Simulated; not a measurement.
# Effective band structure of Cs3NaMg4F12 (Cs on 75 % of the Na sites, one arrangement), part 3 of 3

How much of the parent's band structure survives the second element in Cs3NaMg4F12 (Cs on 75 % of the Na sites, one arrangement)? Spin–orbit coupling is left out of the bands unless a step names it.

DFT, PBEsol, plane-wave PAW, default files, scalar-relativistic (the session's first sound run).

So far, gap on the k-mesh (eV): step 2 (unfolding onto the small cell) 6.22.

The structure was built from a prototype and need not be the compound's stable phase.

## (3) With LDA

This step: DFT, LDA, plane-wave PAW, default files, scalar-relativistic.

The run is repeated with LDA on the same cell, to see how much the levels hang on the functional.

input.yaml

```yaml
crystal:
  lattice:
    - [4.2146235, -4.2146235, -4.2146235]
    - [-4.2146235, 4.2146235, -4.2146235]
    - [4.2146235, 4.2146235, 4.2146235]
  atoms:
    - { symbol: Mg, position: [0.5, 0.5, 0.5] }
    - { symbol: Mg, position: [0.0, 0.0, 0.5] }
    - { symbol: Mg, position: [0.0, 0.5, 0.0] }
    - { symbol: Mg, position: [0.5, 0.0, 0.0] }
    - { symbol: Cs, position: [0.5, 0.5, 0.0] }
    - { symbol: Cs, position: [0.0, 0.0, 0.0] }
    - { symbol: Cs, position: [0.0, 0.5, 0.5] }
    - { symbol: Na, position: [0.5, 0.0, 0.5] }
    - { symbol: F, position: [0.2550249962, 0.5100499924, 0.2550249962] }
    - { symbol: F, position: [0.7449750038, 0.0, 0.2550249962] }
    - { symbol: F, position: [0.7449750038, 0.4899500076, 0.7449750038] }
    - { symbol: F, position: [0.2550249962, 0.0, 0.7449750038] }
    - { symbol: F, position: [0.5, 0.2449750038, 0.2550249962] }
    - { symbol: F, position: [0.0100499924, 0.7550249962, 0.2550249962] }
    - { symbol: F, position: [-0.0100499924, 0.2449750038, 0.7449750038] }
    - { symbol: F, position: [0.5, 0.7550249962, 0.7449750038] }
    - { symbol: F, position: [0.7449750038, 0.7550249962, 0.5] }
    - { symbol: F, position: [0.2550249962, 0.2449750038, 0.5] }
    - { symbol: F, position: [0.2550249962, 0.7550249962, 0.0100499924] }
    - { symbol: F, position: [0.7449750038, 0.2449750038, -0.0100499924] }
kpoints:
  mp_grid: { grid: [4, 4, 4] }
scf:
  occupations: { method: fermi_dirac, width: 0.02 }
  n_extra_bands: 16
hamiltonian:
  xc: lda
  pseudopotentials: { kind: paw }
output:
  forces: true
  stress: true
  eigenstates:
    kpoints:
      - [0.0, 0.0, 0.0]
      - [-0.08333333, 0.08333333, 0.08333333]
      - [-0.16666667, 0.16666667, 0.16666667]
      - [-0.25, 0.25, 0.25]
      - [-0.33333333, 0.33333333, 0.33333333]
      - [-0.41666667, 0.41666667, 0.41666667]
      # [... 32 more points ...]
      - [-0.16666667, -0.16666667, 0.16666667]
      - [-0.08333333, -0.08333333, 0.08333333]
    e_range: [-7.0, 6.0]
    unfold: { supercell_matrix: [[1, -1, -1], [-1, 1, -1], [1, 1, 1]] }
```

Started as:

```
dft run input.yaml --threads 4 --pin off --max-ram 12288MiB --backend cpu --events-out ev --progress --plain --runs-dir out
```

Numbers of over 12 decimals in the logs are rounded to 6 here.

What it wrote:

```text
[...]
Crystal: 20 atoms, lattice volume = 299.458 Å³
Basis set: ecut = 420 eV, 5895 PW (Γ)
Bands: 96, of which v1, the nominal top of the filled ones, is band 80 counted from 1 (79 counted from 0)
Symmetry: 48 space group operations
[...]
k-points: 8 of 64
[...]
SCF iter   1: F=—  HF=-35143.783672 eV  |F-HF|=—  |Δ(HF+E_count)|=         —  Δρ=1.80e-2  dr2=6.96e-1  ethr=1.77e-3  ⟨swp⟩=6.6  Hψ=3147  notcnv=0  defer=19
[...]
SCF iter   7: F=-35143.566628 eV  HF=-35143.566628 eV  |F-HF|=3.69e-8  |Δ(HF+E_count)|=   3.52e-7  Δρ=4.52e-6  dr2=5.08e-8  ethr=6.25e-11  ⟨swp⟩=11.8  Hψ=3826  notcnv=0
SCF 1 converged in 7 iterations: F = -35143.566628 eV  dr2 = 5.08e-8
[...]
NSCF: frozen V_eff on 40 k-points
SCF converged after 7 iterations
Free energy (F): -35143.566628 eV
[...]
Internal energy: -35143.566628 eV  (E = F + TS)
E sigma→0 (E₀):  -35143.566628 eV
Fermi energy:    5.433069 eV
[...]
--- Forces (eV/Å), atoms counted from 1 ---
  atom   1  Mg     0.00000000    -0.00000000    -0.00000000
  atom   2  Mg     0.00000000     0.00000000     0.00000000
  atom   3  Mg     0.00000000    -0.00000000     0.00000000
  atom   4  Mg     0.00000000     0.00000000     0.00000000
  atom   5  Cs     0.00000000    -0.00000000    -0.00000000
  atom   6  Cs     0.00000000     0.00000000     0.00000000
  atom   7  Cs     0.00000000     0.00000000     0.00000000
  atom   8  Na     0.00000000     0.00000000     0.00000000
  atom   9  F      0.00000000    -0.02052468     0.02052468
  atom  10  F      0.00000000    -0.02052468    -0.02052468
  atom  11  F     -0.00000000     0.02052468    -0.02052468
  atom  12  F     -0.00000000     0.02052468     0.02052468
  atom  13  F     -0.02052468    -0.00000000    -0.02052468
  atom  14  F     -0.02052468    -0.00000000     0.02052468
  atom  15  F      0.02052468     0.00000000    -0.02052468
  atom  16  F      0.02052468     0.00000000     0.02052468
  atom  17  F      0.02052468    -0.02052468    -0.00000000
  atom  18  F     -0.02052468     0.02052468     0.00000000
  atom  19  F     -0.02052468    -0.02052468    -0.00000000
  atom  20  F      0.02052468     0.02052468     0.00000000
  max |Σ_I F_I| component: 1.73e-17 eV/Å
--- Stress (GPa, compression-positive) ---
       -7.763862       0.000000       0.000000
        0.000000      -7.763862      -0.000000
       -0.000000       0.000000      -7.763862
  P = ⅓ Tr σ = -7.7639 GPa (-77.639 kbar)
--- Band table (eV; the first three rows and the last of 8) ---
  k-point 0: bands = [... 76 lower, 2.2443, 2.3632, 2.3632, 2.3632, 8.4266, 11.1549, 11.1549, 11.5308, ... 12 higher]
  k-point 1: bands = [... 76 lower, 2.2053, 2.2663, 2.2740, 2.3764, 8.9412, 11.1372, 11.3719, 11.3927, ... 12 higher]
  k-point 2: bands = [... 76 lower, 2.0688, 2.1076, 2.1955, 2.3845, 9.8368, 10.3400, 11.2059, 11.6696, ... 12 higher]
  k-point 7: bands = [... 76 lower, 2.1382, 2.2195, 2.2195, 2.2195, 10.1430, 11.3797, 11.3797, 11.3797, ... 12 higher]
```

Wall time 13 s (4 threads of Intel Xeon Platinum 8488C (Sapphire Rapids), shared host); peak memory 1.3 GiB.

Numbers from this step:

```
free energy       : -35143.5666 eV
Fermi energy      : 5.433 eV
pressure          : -7.764 GPa
gap on the k-mesh : 6.042 eV
```

A(k,E), total over k along the path and E. Zero: valence-band maximum.

Ten even steps from '0' (0.0 eV⁻¹) to '9' (5.9 eV⁻¹), each cell a mean:
```
200100000100120010000000000000
000000000000000000000000000000
000000000000000000000000000000
001000000001000100000000000000
110000000000111000000000000000
000000000000000000000000000000
000000000000000000000000000000
000000000000000000000000000000
000000000000000000000000000000
000000000000000000000000000000
000000000000000000000000000000
000000000000000000000000000000
000000000000000000000000000000
000000000000000000000000000000
000000000000000000000000000000
653211355324565334699631168655
999999743689999878644799965753
124554577663212556777754567777
553224444444555553100145310144
124664211123212200000001530001
000001222210000121000012000012
101222122110010012222210222222
```
Columns: k along the path (Å⁻¹) from 0 to 5.64 (not evenly spaced); rows upwards: E (eV) from -3.65 to 8.75.

Peaks of A(k,E) at the labelled points: for each region the eleven nearest the zero at most, each over 6 % of that point's highest, and the highest may be left out; weight and spread sum the levels within three half widths or 0.3 eV, so near peaks share levels. Peaks of the spectral function:

```
point  weight on  E (eV)  A (1/eV)  weight near the peak  rms spread of levels (eV)
    Γ      total   -3.53     1.743                 0.433                          0
    Γ      total   -1.89     10.39                 2.661                      0.023
    Γ      total   -0.69     14.62                 3.697                       0.03
    Γ      total   -0.03     9.385                 2.391                      0.026
    Γ      total    6.05     3.479                 0.877                          0
    X      total   -3.63     4.685                 1.995                       0.09
    X      total   -2.13      7.89                 2.973                      0.067
    X      total   -1.41     1.984                 1.001                      0.117
    X      total   -1.17     3.752                  2.37                      0.177
    X      total   -0.93       6.5                 3.366                      0.188
    X      total   -0.63     8.466                 3.954                      0.167
    X      total   -0.43      5.63                 3.406                       0.14
    X      total    7.77     1.185                 0.297                          0
    M      total   -3.53     3.472                 0.856                          0
    M      total   -2.95     4.093                 0.994                          0
    M      total   -1.99     3.229                 2.113                      0.119
    M      total   -1.75     5.673                 2.113                      0.119
    M      total   -1.17     5.635                  2.98                       0.09
    M      total   -1.01      7.91                  2.98                       0.09
    M      total   -0.71     3.917                 1.768                      0.138
    M      total   -0.15      7.75                 2.203                      0.047
    R      total   -1.13     8.561                 2.889                      0.089
    R      total   -0.97      5.12                 2.863                      0.084
    R      total   -0.17     15.32                 4.668                       0.04
```

Edge weights, by row:

```
state (among the solved points)  E (eV)    k1   k2    k3  weight
                    valence top       0  0.75    0  0.25   0.492
                    valence top       0  0.25    0  0.75   0.492
              conduction bottom   6.042     0    0     0   0.877
              conduction bottom   6.042     0  0.5   0.5   0.041
              conduction bottom   6.042   0.5    0   0.5   0.041
              conduction bottom   6.042   0.5  0.5     0   0.041
```

Side by side:

```
              quantity  this run  base run  difference
gap on the k-mesh (eV)    6.0421    6.2230      -0.181
```

The two runs differ clearly in the gap on the k-mesh: 6.04 eV against 6.22 eV.

At this level the gap is 6.04 eV on the k-mesh of the self-consistent run, which can miss the band edges. At -7.8 GPa the cell is away from the equilibrium volume of this level: left free, it would shrink.

## (4) Outcome

| Quantity | Value |
| --- | --- |
| least gap of the main run, on its meshes and path | 6.22 eV |
| valence top among the solved points | 0.00 eV, weight 0.49 at (0.75, 0.00, 0.25) of the small cell's zone |
| conduction bottom among the solved points | 6.22 eV, weight 0.88 at (0.00, 0.00, 0.00) of the small cell's zone |
| weight of the stored levels near the edges (6 eV each way at most) held by levels of under half a state | 28 %, in 16.4 levels a point |
| strongest listed peak within 13 eV of the zero, at 1486.7 eV | 4.1 eV binding, mostly Cs 5p |
| strongest listed peak within 13 eV of the zero, at 21.2 eV | 4.1 eV binding, mostly Cs 5p |

**Reading.** In Cs3NaMg4F12 (Cs on 75 % of the Na sites, one arrangement), 52 % of the unfolded weight of the stored levels near the edges (6 eV each way at most) lies in levels of weight 0.8 or more, which follow one band of the small cell, and 28 % in levels under 0.5; close or degenerate levels can share a band's weight without a visible splitting, and the cell has a gap of 6.22 eV. At 21.2 eV the valence spectrum has its highest listed peaks within 10.8 eV at 0.6 eV (F 2p) and 4.1 eV (Cs 5p). At 1486.7 eV the valence spectrum has its highest listed peak within 13 eV at 4.1 eV (Cs 5p), and the deeper F 2s line at 19.4 eV is higher still. The shell named is the one with most of the intensity, cross sections included, not always the one with most states there. With LDA, the gap moves from 6.22 to 6.04 eV. The spectra rest on a 4×4×4 mesh, so closely spaced maxima can be ripples of the mesh. Spin–orbit coupling is left out, which matters for the heavy atoms here. Semilocal Kohn–Sham gaps are too small. Point labels of the unfolded spectra are those of the small cell's ideal zone; band tables of other cells use their own zones, and a strained cell shifts the points a little. In an ordered cell, fractional weights come from the new period, which folds the small cell's bands onto each other and mixes them.

[Logs are printed without paths, hosts, clocks, repeated set-up lines and the standing remarks that a program may print on its own settings, such as how far it seeks lower states.]

[Hosts, paths, dates, database ids (printed as entryN), source tags and the programs' standing remarks are cut or masked in the printed files.]

[Maps of the electrostatic potential energy from the program leave out the sawtooth potential of an applied field or a dipole correction, so their vacuum need not be flat; work functions include it.]
